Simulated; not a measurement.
# Photoemission of the MXene Ti3N2 with Cl ends, part 2 of 3

Wanted: the XPS lines and the band structure of the MXene Ti3N2 with Cl ends.

DFT, PBE, plane-wave PAW, default files, scalar-relativistic (the session's first sound run).

So far, work function, upper face (eV): step 2 (relaxing the atoms) 4.25.

In doubt: the core-hole state may not be the lowest (step 4), which bears on core levels.

## 3. Bands by layer (continued)

Simulated valence spectra by photon energy, shown to 13 eV, since a deeper line would dwarf them at some energies; the 100 % can be that line's tail at the edge; this run's widths, added to any smearing of the DOS itself: Gaussian 0.2 eV, Lorentzian 0.05 eV plus 0.03 an eV of depth. Intensity against binding energy, zero at the Fermi level; values in % of the maximum within 13 eV:

```csv
binding energy (eV),21.2 eV,100 eV,250 eV,1486.7 eV,9251.7 eV
-1,0.380,0.550,0.542,0.533,0.647
0,11.6,24.6,19.8,8.64,3.82
1,18.0,38.8,31.7,13.7,4.45
2,9.60,20.1,16.7,7.77,3.17
3,9.44,8.46,11.5,14.3,8.68
4,52.6,45.7,59.7,72.7,43.3
5,95.3,91.0,96.5,98.2,63.0
6,54.6,50.8,58.1,66.8,55.8
7,44.0,41.9,48.9,61.6,71.9
8,4.85,4.88,5.44,6.85,9.19
9,1.11,1.22,1.45,2.19,3.57
10,0.575,0.758,0.951,1.78,3.55
11,0.360,0.645,0.867,1.95,4.44
12,-,0.715,1.03,2.63,6.34
```

Maxima picked by a test of local sharpness, so broad peaks and shoulders can be missing; peaks within 0.45 eV of a curve's cut are left out. Valence peaks, by row, the first 40 of 41 rows:

```csv
photon energy (eV),binding energy (eV),height (% of the maximum within 13 eV),main shell,its share (%)
21.2,6.6,66.34,Cl 3p,54.35
21.2,5.4,100,N 2p,45.4
21.2,4.65,98.61,Cl 3p,43.63
21.2,2.25,10.03,Ti 3d,77.49
21.2,1.55,13.89,Ti 3d,81.19
21.2,0.95,18.67,Ti 3d,82.17
21.2,0.2,23.35,Ti 3d,79.95
100,16.65,28.96,Cl 3s,78.04
100,15.45,45.05,N 2s,72.83
100,6.6,61.21,Cl 3p,40.77
100,5.4,100,Ti 3d,42.63
100,4.7,93.18,Ti 3d,37.85
100,2.25,20.73,Ti 3d,92.27
100,1.55,29.68,Ti 3d,93.77
100,0.95,40.25,Ti 3d,94.19
100,0.2,49.86,Ti 3d,93.34
250,16.7,54.2,Cl 3s,86.02
250,15.45,66.16,N 2s,80.36
250,6.6,73.04,Cl 3p,62.91
250,5.35,100,Cl 3p,48.93
250,4.65,98.61,Cl 3p,55.61
250,2.25,17.35,Ti 3d,86.96
250,1.55,24.4,Ti 3d,89.77
250,0.95,32.9,Ti 3d,90.56
250,0.2,40.21,Ti 3d,90.34
1487,16.7,253.2,Cl 3s,94.59
1487,15.45,142.6,N 2s,78.49
1487,6.6,92.46,Cl 3p,73.37
1487,5.1,98.64,Cl 3p,79.41
1487,4.6,100,Cl 3p,82.06
1487,2.25,8.281,Ti 3d,60.37
1487,1.55,10.75,Ti 3d,67.43
1487,0.95,14.13,Ti 3d,69.74
1487,0.2,17.25,Ti 3d,69.36
9252,16.7,830.5,Cl 3s,96.84
9252,15.5,257.1,N 2s,59.45
9252,6.65,100,Cl 3p,37.04
9252,5.25,65.98,Cl 3p,63.07
9252,4.6,60.15,Cl 3p,75.33
9252,0.95,4.548,Cl 3p,43.79
```

The planar mean, electrostatic potential oscillates, so the rows of the table below give means over windows of 2.32 Å about each position, cut where the curve ends. Its maxima inside the range that stand out by 2 % of the span (Å: eV): 8.6: -4.22, 10.9: -7.67, 12.3: -7.67, 14.6: -4.22. Its minima: 7.7: -9.81, 10.0: -12.4, 11.6: -11.4, 13.2: -12.4, 15.5: -9.81.

From the Fermi level. Planar mean, electrostatic potential against z; means over each step:

z (Å), planar mean, electrostatic potential (eV) and a bar from the least value:
```
     1.16        4.3 ##############################
     3.48        4.3 ##############################
     5.80        3.7 #############################
     8.12       -7.0 #######
    10.44      -10.6 
    12.76      -10.6 
    15.08       -7.0 #######
    17.40        3.7 #############################
    19.72        4.3 ##############################
    22.04        4.3 ##############################
```

The intensity has structure finer than the step of the table below, so its rows give means over 1 eV, whole bins alone (the curve runs from -19.6 to 1.43 eV). Peaks (eV: height): Cl K-beta -4.8: 100.0; Cl K-beta, E along x -4.3: 98.4; Cl K-beta, E along y -4.3: 98.4; Cl K-beta, E along z -5.1: 131; Cl L2,3 -16.8: 99.8.

Shapes are the site's partial DOS without matrix elements, which overweights lines from ligand s bands. Intensity against emission energy less the core level's binding energy, zero at the Fermi level; means over each step; 7 of 10 lines; values in % of the unpolarised maximum:

```csv
emission energy less the core level's binding energy (eV),Cl K-beta,"Cl K-beta, E along x","Cl K-beta, E along y","Cl K-beta, E along z","Cl L2,3",Ti L-alpha,N K
-19,0.343,0.345,0.345,0.340,4.24,0.560,0.0703
-18,0.544,0.560,0.560,0.513,22.6,1.38,0.105
-17,0.900,0.907,0.907,0.886,82.5,5.18,0.176
-16,0.762,0.726,0.726,0.833,39.2,12.7,0.218
-15,0.681,0.660,0.660,0.721,6.80,12.4,0.195
-14,0.760,0.751,0.751,0.779,2.21,2.19,0.176
-13,0.956,0.948,0.948,0.971,1.14,0.986,0.221
-12,1.28,1.27,1.27,1.30,0.708,0.804,0.298
-11,1.84,1.83,1.83,1.85,0.488,0.888,0.431
-10,2.91,2.93,2.93,2.88,0.366,1.23,0.695
-9,5.63,5.78,5.78,5.34,0.309,2.25,1.41
-8,17.5,18.8,18.8,14.8,0.511,9.89,7.69
-7,56.4,57.9,57.9,53.4,2.15,38.2,36.6
-6,80.4,71.5,71.5,98.3,1.95,63.5,62.1
-5,97.1,83.6,83.6,124,1.58,93.4,95.7
-4,79.1,89.8,89.8,57.6,0.632,43.5,38.9
-3,30.8,39.3,39.3,13.8,0.184,20.1,5.56
-2,9.74,11.2,11.2,6.84,0.118,56.4,2.47
-1,6.53,7.10,7.10,5.35,0.117,83.3,3.08
0,4.15,4.33,4.33,3.68,0.130,55.9,2.94
```

Shapes are the site's partial DOS without matrix elements, which overweights lines from ligand s bands. Emission peaks, by row:

```csv
line,energy (eV),height (%)
Cl K-beta,-4.8,100
"Cl K-beta, E along x",-6.45,72.51
"Cl K-beta, E along x",-4.25,98.48
"Cl K-beta, E along y",-6.45,72.51
"Cl K-beta, E along y",-4.25,98.48
"Cl K-beta, E along z",-5.1,131.2
"Cl L2,3",-16.75,100
Ti L-alpha,-15.45,20.13
Ti L-alpha,-5.3,100
Ti L-alpha,-0.9,87.97
Ti L-alpha,-0.35,89.81
N K,-6.5,50.61
N K,-5.25,100
"N K, E along x",-5.35,119.7
"N K, E along y",-5.35,119.7
"N K, E along z",-6.65,42.67
"N K, E along z",-4.6,133.4
```

The spectra weight each projected shell by its atomic cross section (Dirac–Hartree–Slater) and angular factor, for unpolarised light with the analyser at 90° from the beam. Broadening, on top of any smearing of the DOS itself: a Gaussian of 0.2 eV and a Lorentzian of 0.05 eV plus 0.03 times the binding energy (full widths), Fermi edge at 77 K. Each atom is damped by exp[−depth/(λ cos θ)], θ = 0° from the normal, λ from the universal curve. Curves are cut 10 eV under the photon energy, above any shell that the free atom's threshold puts out of reach, or at the lower edge of the window: 11.2 eV at 21.2 eV, 19.6 eV at 100 eV, 19.6 eV at 250 eV, 19.6 eV at 1486.7 eV and 19.6 eV at 9251.7 eV. A star in tables and legends marks shells that hold the states left over by the projection (0.7 % of the filled ones), a stand-in for orbitals that the files don't project on. Dipole terms alone, which is rough above 3 keV; no background, satellites or final-state effects.

How the area divides among the shells (%):

```csv
shell,21.2 eV,100 eV,250 eV,1486.7 eV,9251.7 eV
Cl 3s,0.0,8.1,14.1,42.5,72.9
Cl 3p,45.6,23.5,36.7,31.9,9.0
Ti 4s,0.1,0.4,0.8,2.8,6.4
Ti 3d,21.4,42.4,28.1,5.5,0.4
N 2s,0.0,9.1,12.5,15.6,11.1
N 2p,32.9,16.4,7.7,1.5,0.2
```

Cross sections used, in Mb an electron:

```csv
shell,21.2 eV,100 eV,250 eV,1486.7 eV,9251.7 eV
Cl 3s,-,0.13,0.036,0.0012,1.4e-5
Cl 3p,2.7,0.15,0.035,3.8e-4,8.2e-7
Ti 4s,0.081,0.022,0.0059,2.3e-4,3.3e-6
Ti 3d,2.5,0.44,0.039,9.2e-5,4.2e-8
N 2s,-,0.23,0.044,5.8e-4,2.6e-6
N 2p,3.1,0.17,0.011,2.8e-5,2.1e-8
```

Regions along c: top from 13.3 to 19.5 Å, middle from 9.9 to 13.3 Å.

States with weight above 0.08 nearest the zero at K of the zone, within the window kept, -7.8 to 1.6 eV (levels that the program groups as degenerate share a row):

```csv
E (eV),"weight, total","weight, top","weight, middle",spin
-4.64,2.00,0.38,1.23,down
-4.64,2.00,0.38,1.23,up
-0.33,2.00,0.49,1.01,down
-0.33,2.00,0.49,1.01,up
-0.28,1.00,0.26,0.47,down
-0.28,1.00,0.26,0.47,up
0.36,1.00,0.43,0.15,down
0.36,1.00,0.43,0.15,up
0.79,2.00,0.77,0.45,down
0.79,2.00,0.77,0.45,up
```

States with weight above 0.08 nearest the zero at Γ of the zone, within the window kept, -7.8 to 1.6 eV (levels that the program groups as degenerate share a row):

```csv
E (eV),"weight, total","weight, top","weight, middle",spin
-1.00,2.00,0.41,1.19,down
-1.00,2.00,0.41,1.19,up
0.13,1.00,0.11,0.78,down
0.13,1.00,0.11,0.78,up
0.15,2.00,0.79,0.42,down
0.15,2.00,0.79,0.42,up
0.86,1.00,0.29,0.41,down
0.86,1.00,0.29,0.41,up
0.95,2.00,0.46,1.09,down
0.95,2.00,0.46,1.09,up
```

The largest force component on a free atom is 0.016 eV/Å, so the atoms are at rest for these settings too. The starting moments died away, so the state found is non-magnetic. At the Fermi level the DOS is 2.44 states/eV a cell, and on the broadened curves Ti 3d holds 83 % of the total there.

## 4. Core holes

System of this step: Ti3N2Cl2. The cell holds 28 atoms: 8 Cl, 12 Ti and 8 N. Its edges and angles: a = 6.375 Å, b = 6.375 Å, c = 23.200 Å, α = 90.0°, β = 90.0°, γ = 120.0°. It derives from Ti3N2. How the cell was made: MXene sheet; termination: Cl; lattice typed at the start. Regions: L1, 4 atoms (4 Cl); L2, 4 atoms (4 Ti); L3, 4 atoms (4 N); in, 8 atoms (4 Ti and 4 N); rest, 8 atoms (4 Ti and 4 Cl). Vacuum lies along c.

XPS shifts tell sites apart. Each chosen atom gets a core hole in a self-consistent pass of its own, in a cell repeated 2×2×1 to part the hole from its images.

File input.yaml:

```yaml
crystal:
  lattice:
    - [6.3753063355, 0.0, 0.0]
    - [-3.1876531678, 5.5211772435, 0.0]
    - [0.0, 0.0, 23.2]
  atoms:
    - { symbol: Cl, position: [0.3333333333, 0.1666666667, 0.6676734977] }
    - { symbol: Cl, position: [0.3333333333, 0.6666666667, 0.6676734977] }
    - { symbol: Cl, position: [0.8333333333, 0.1666666667, 0.6676734977] }
    - { symbol: Cl, position: [0.8333333333, 0.6666666667, 0.6676734977] }
    - { symbol: Ti, position: [0.1666666667, 0.3333333333, 0.5930276896], spin: -0.6 }
    - { symbol: Ti, position: [0.1666666667, 0.8333333333, 0.5930276896], spin: -0.6 }
    - { symbol: Ti, position: [0.6666666667, 0.3333333333, 0.5930276896], spin: -0.6 }
    - { symbol: Ti, position: [0.6666666667, 0.8333333333, 0.5930276896], spin: -0.6 }
    - { symbol: "N", position: [0.0, 0.0, 0.553532839] }
    - { symbol: "N", position: [0.0, 0.5, 0.553532839] }
    - { symbol: "N", position: [0.5, 0.0, 0.553532839] }
    - { symbol: "N", position: [0.5, 0.5, 0.553532839] }
    - { symbol: Ti, position: [0.3333333333, 0.1666666667, 0.5], spin: -0.6 }
    - { symbol: Ti, position: [0.3333333333, 0.6666666667, 0.5], spin: -0.6 }
    - { symbol: Ti, position: [0.8333333333, 0.1666666667, 0.5], spin: -0.6 }
    - { symbol: Ti, position: [0.8333333333, 0.6666666667, 0.5], spin: -0.6 }
    - { symbol: "N", position: [0.1666666667, 0.3333333333, 0.446467161] }
    - { symbol: "N", position: [0.1666666667, 0.8333333333, 0.446467161] }
    - { symbol: "N", position: [0.6666666667, 0.3333333333, 0.446467161] }
    - { symbol: "N", position: [0.6666666667, 0.8333333333, 0.446467161] }
    - { symbol: Ti, position: [0.0, 0.0, 0.4069723104], spin: -0.6 }
    - { symbol: Ti, position: [0.0, 0.5, 0.4069723104], spin: -0.6 }
    - { symbol: Ti, position: [0.5, 0.0, 0.4069723104], spin: -0.6 }
    - { symbol: Ti, position: [0.5, 0.5, 0.4069723104], spin: -0.6 }
    - { symbol: Cl, position: [0.3333333333, 0.1666666667, 0.3323265023] }
    - { symbol: Cl, position: [0.3333333333, 0.6666666667, 0.3323265023] }
    - { symbol: Cl, position: [0.8333333333, 0.1666666667, 0.3323265023] }
    - { symbol: Cl, position: [0.8333333333, 0.6666666667, 0.3323265023] }
magnetization:
  spin_polarized: true
kpoints:
  mp_grid: { grid: [6, 6, 1] }
scf:
  occupations: { method: fermi_dirac, width: 0.05 }
  n_extra_bands: 8
hamiltonian:
  xc: pbe
  pseudopotentials: { kind: paw }
output:
  forces: true
  write_potential: true
  volumetric_format: []
  core_levels:
    shells: { Ti: "2p", Cl: "2p", "N": "1s" }
    counted_from: fermi_level
```

Launch:

```bash
> dft run input.yaml --threads 4 --pin off --max-ram 12288MiB --backend cpu --events-out ev --progress --plain --runs-dir out
```

It took 4.9 min on 4 threads of Arm Neoverse V2, shared host; peak memory 3.5 GiB.

This step gave:

```
free energy             : -41748.9349 eV
energy at zero smearing : -41748.8984 eV
smearing term TS        : 0.07297 eV
symmetry operations     : 48
```

Each level is the free energy with the hole less that without it. The electron goes to the Fermi level, so the difference is a binding energy from E_F. The hole's nearest image is 6.4 Å away.

```csv
atom,region,shell,level (eV),shift (eV),"potential at nucleus, shift (V)",j lines (eV),doubts
Cl1,layer 1,2p,199.61,-,+0.00,200.70 / 199.07,seeded moment not kept
Ti5,layer 2,2p,454.46,-0.32,+0.26,458.20 / 452.59,-
N9,layer 3,1s,396.94,-,+0.00,-,seeded moment not kept
Ti13,inner group,2p,454.78,+0.00,+0.00,458.52 / 452.91,seeded moment not kept
```

Levels of p, d and f shells are means over their two j lines, weighted by degeneracy; the splitting comes from the atom's own solve. Shifts count from the last listed atom of each element. A higher potential at the nucleus binds core electrons more tightly, so that column is a rough initial-state shift.

The Ti 2p lines of the listed atoms alone (other atoms of the cell aren't counted), as Gaussians 0.8 eV wide, no depth weighting. Intensity against Ti 2p level; read off at these points:

Ti 2p level (eV), intensity (%) and a bar:
```
   451.20          0 
   451.40          0 
   451.60          1 
   451.80          4 #
   452.00         14 ####
   452.20         35 ###########
   452.40         66 ####################
   452.60         93 ############################
   452.74        100 ##############################
   452.80         99 ##############################
   453.00         81 ########################
   453.20         50 ###############
   453.40         23 #######
   453.60          8 ##
   453.80          2 #
   454.00          0 
   454.20          0 
   454.40          0 
   454.60          0 
   454.80          0 
   455.00          0 
   455.20          0 
   455.40          0 
   455.60          0 
   455.80          0 
   456.00          0 
   456.20          0 
   456.40          0 
   456.60          0 
   456.80          0 
   457.00          0 
   457.20          0 
   457.40          2 #
   457.60          6 ##
   457.80         17 #####
   458.00         32 ##########
   458.20         46 ##############
   458.40         50 ###############
   458.60         41 ############
   458.80         26 ########
   459.00         12 ####
   459.20          4 #
   459.40          1 
   459.60          0 
   459.80          0 
   460.00          0
```

No moment survives the cycle: this start ends non-magnetic.

## 5. With RPBE

This step: DFT, RPBE, plane-wave PAW, default files, scalar-relativistic.

System of this step: Ti3N2Cl2. The cell holds 7 atoms: 2 Cl, 3 Ti and 2 N. Cell: a = 3.188 Å, b = 3.188 Å, c = 23.200 Å, α = 90.0°, β = 90.0°, γ = 120.0°. It derives from Ti3N2. How the cell was made: MXene sheet; termination: Cl; lattice typed at the start. Regions: L1, 1 atom (1 Cl); L2, 1 atom (1 Ti); L3, 1 atom (1 N); in, 2 atoms (1 Ti and 1 N); rest, 2 atoms (1 Ti and 1 Cl). Vacuum lies along c.

The run is repeated with RPBE on the same cell, to see how much the levels hang on the functional.

File input.yaml:

```yaml
crystal:
  lattice:
    - [3.1876531678, 0.0, 0.0]
    - [-1.5938265839, 2.7605886217, 0.0]
    - [0.0, 0.0, 23.2]
  atoms:
    - { symbol: Cl, position: [0.6666666667, 0.3333333333, 0.6676734977] }
    - { symbol: Ti, position: [0.3333333333, 0.6666666667, 0.5930276896], spin: -0.6 }
    - { symbol: "N", position: [0.0, 0.0, 0.553532839] }
    - { symbol: Ti, position: [0.6666666667, 0.3333333333, 0.5], spin: -0.6 }
    - { symbol: "N", position: [0.3333333333, 0.6666666667, 0.446467161] }
    - { symbol: Ti, position: [0.0, 0.0, 0.4069723104], spin: -0.6 }
    - { symbol: Cl, position: [0.6666666667, 0.3333333333, 0.3323265023] }
magnetization:
  spin_polarized: true
kpoints:
  mp_grid: { grid: [12, 12, 1] }
scf:
  occupations: { method: fermi_dirac, width: 0.05 }
  n_extra_bands: 8
hamiltonian:
  xc: rpbe
  pseudopotentials: { kind: paw }
output:
  forces: true
  write_potential: true
  volumetric_format: []
  eigenstates:
    kpoints:
      - [0.33333333, 0.33333333, 0.0]
      - [0.31666667, 0.31666667, 0.0]
      - [0.3, 0.3, 0.0]
      - [0.28333333, 0.28333333, 0.0]
      - [0.26666667, 0.26666667, 0.0]
      - [0.25, 0.25, 0.0]
      # [... 40 more points ...]
      - [0.36666667, 0.26666667, 0.0]
      - [0.35, 0.3, 0.0]
    e_range: [-8.0, 4.0]
    unfold:
      supercell_matrix: [[1, 0, 0], [0, 1, 0], [0, 0, 1]]
      layers:
        axis: 3
        edges: [0.159913, 0.42672, 0.42682, 0.57318, 0.57328, 0.840087]
```

Wall time 13 s (4 threads); peak memory 0.75 GiB; 51 s of CPU time.

This step gave:

```yaml
free_energy: -10460.3903 eV
energy_at_zero_smearing: -10460.3812 eV
smearing_term_ts: 0.01821 eV
fermi_energy: 3.632 eV
symmetry_operations: 12
work_function_upper_face: 4.146 eV
work_function_lower_face: 4.146 eV
```

A(k,E), total, spin up over k along the path and E. Zero: Fermi level.

Values in eV⁻¹, 12 rows by 16 columns, each cell a mean:
```
1.67 2.23 2.84 3.01 3.26 3.19 2.29 3.00 3.27 3.22 2.97 3.23 3.83 3.10 1.94 1.66
2.75 2.81 2.80 3.34 3.20 3.33 3.55 3.41 3.39 3.28 3.47 3.70 3.26 3.50 3.25 2.71
2.69 1.34 1.18 1.34 2.01 2.41 2.93 2.63 2.23 2.48 2.15 1.32 1.07 1.22 2.02 2.97
1.37 2.02 1.71 1.41 1.69 2.12 2.15 2.14 1.53 0.59 0.30 0.20 0.17 0.20 0.51 1.12
0.17 0.29 0.70 1.04 0.82 0.51 0.50 0.50 0.91 1.03 0.42 0.20 0.17 0.42 0.86 0.19
0.12 0.14 0.17 0.20 0.26 0.50 1.19 0.78 0.35 0.39 0.94 1.08 1.06 0.87 0.19 0.12
0.17 0.18 0.23 0.41 1.59 3.45 3.66 3.80 2.56 1.42 0.65 0.50 0.49 0.29 0.19 0.17
0.74 1.00 1.86 3.53 3.29 2.28 1.30 1.62 2.83 2.82 3.13 2.64 2.46 1.97 0.89 0.73
3.49 4.06 4.46 3.37 3.64 2.40 2.67 2.45 3.09 3.68 3.44 4.12 4.47 4.78 4.47 3.48
4.67 4.83 3.27 3.20 2.36 3.05 2.85 3.06 2.61 2.73 2.67 2.56 2.67 3.08 4.60 4.72
4.56 3.21 3.75 3.17 2.13 1.38 1.37 1.35 1.64 2.54 3.16 2.41 1.85 1.81 2.20 4.42
0.61 0.94 0.66 0.55 1.11 1.15 0.92 1.04 1.23 0.97 1.16 1.82 1.74 1.93 1.81 0.72
```
Columns: k along the path (Å⁻¹) from 0 to 3.11; rows upwards: E (eV) from -7.7 to 1.92.

Peaks of A(k,E) at the labelled points: for each region the eleven nearest the zero at most, each over 6 % of that point's highest, less those above the energy where the solved bands run out; weight and spread sum the levels within three half widths or 0.3 eV, so near peaks share levels. Peaks of the spectral function, the first 40 of 81 rows:

```csv
point,weight on,E (eV),A (1/eV),weight near the peak,rms spread of levels (eV)
K,total,-6.5,18.32,10,0.069
K,total,-5.44,17.35,10,0.096
K,total,-4.66,9.385,4,0
K,total,-0.32,12.85,6,0.024
K,total,0.36,5.906,6,0.203
K,total,0.78,9.388,6,0.203
K,total,1.82,5.933,6,0.164
K,top,-6.48,6.553,3.455,0.059
K,top,-5.4,5.42,3.035,0.092
K,top,-4.66,1.917,0.764,0
K,top,-0.32,3.282,1.508,0.024
K,top,0.36,2.349,2.399,0.206
K,top,0.78,3.579,2.399,0.206
K,top,1.82,1.203,1.266,0.158
K,middle,-6.56,5.509,3.087,0.079
K,middle,-5.48,7.016,3.924,0.089
K,middle,-4.66,5.54,2.468,0
K,middle,-0.32,6.28,2.98,0.024
K,middle,0.36,1.202,1.196,0.185
K,middle,0.78,2.221,1.196,0.185
K,middle,1.82,3.526,3.465,0.168
Γ,total,-6.48,4.969,2,0
Γ,total,-5.86,9.336,4,0
Γ,total,-5,9.962,6,0.132
Γ,total,-3.82,5.193,2,0
Γ,total,-3.14,11.39,8,0.122
Γ,total,-2.94,11.3,8,0.122
Γ,total,-1,8.931,4,0
Γ,total,0.14,13.38,6,0.011
Γ,total,0.92,12.96,8,0.186
Γ,total,1.32,6.022,6,0.186
Γ,top,-6.48,1.944,0.85,0
Γ,top,-5.86,1.463,0.55,0
Γ,top,-5.26,2.284,1.698,0.14
Γ,top,-5,2.437,1.698,0.14
Γ,top,-3.8,1.57,0.565,0
Γ,top,-3.14,5.043,3.537,0.122
Γ,top,-2.94,4.86,3.537,0.122
Γ,top,-1,1.856,0.809,0
Γ,top,0.16,3.99,1.801,0.007
```

From the Fermi level. The planar mean, electrostatic potential by z:

```csv
z (Å),"planar mean, electrostatic potential (eV)"
0.0,4.15
0.5,4.15
1.0,4.15
1.5,4.15
2.0,4.15
2.5,4.15
3.0,4.15
3.5,4.15
4.0,4.15
4.5,4.14
5.0,4.14
5.5,4.12
6.0,3.99
6.5,3.33
7.0,-0.639
7.5,-8.60
8.0,-8.78
8.5,-4.44
9.0,-9.32
9.5,-11.9
10.0,-12.4
10.5,-10.0
11.0,-8.09
11.5,-11.3
12.0,-9.55
12.5,-8.44
13.0,-12.0
13.5,-11.9
14.0,-11.1
14.5,-5.55
15.0,-6.73
15.5,-9.85
16.0,-4.20
16.5,2.51
17.0,3.85
17.5,4.09
18.0,4.13
18.5,4.14
19.0,4.15
19.5,4.15
20.0,4.15
20.5,4.15
21.0,4.15
21.5,4.15
22.0,4.15
22.5,4.15
23.0,4.15
```

Levels are drawn here with a half width of 0.15 eV, so heights of A(k,E) don't compare between steps with other widths.

Side by side:

```csv
quantity,this run,base run,difference
"work function, upper face (eV)",4.1456,4.2533,-0.108
"work function, lower face (eV)",4.1456,4.2533,-0.108
```

The two runs differ clearly in the work function, upper face: 4.15 eV against 4.25 eV.

No moment survives the cycle: this start ends non-magnetic.

[end of part 2 of 3]

[Logs are printed without paths, hosts, clocks, repeated set-up lines and the standing remarks that a program may print on its own settings, such as how far it seeks lower states.]

[Hosts, paths, dates, database ids (printed as entryN), source tags and the programs' standing remarks are cut or masked in the printed files.]

[Maps of the electrostatic potential energy from the program leave out the sawtooth potential of an applied field or a dipole correction, so their vacuum need not be flat; work functions include it.]
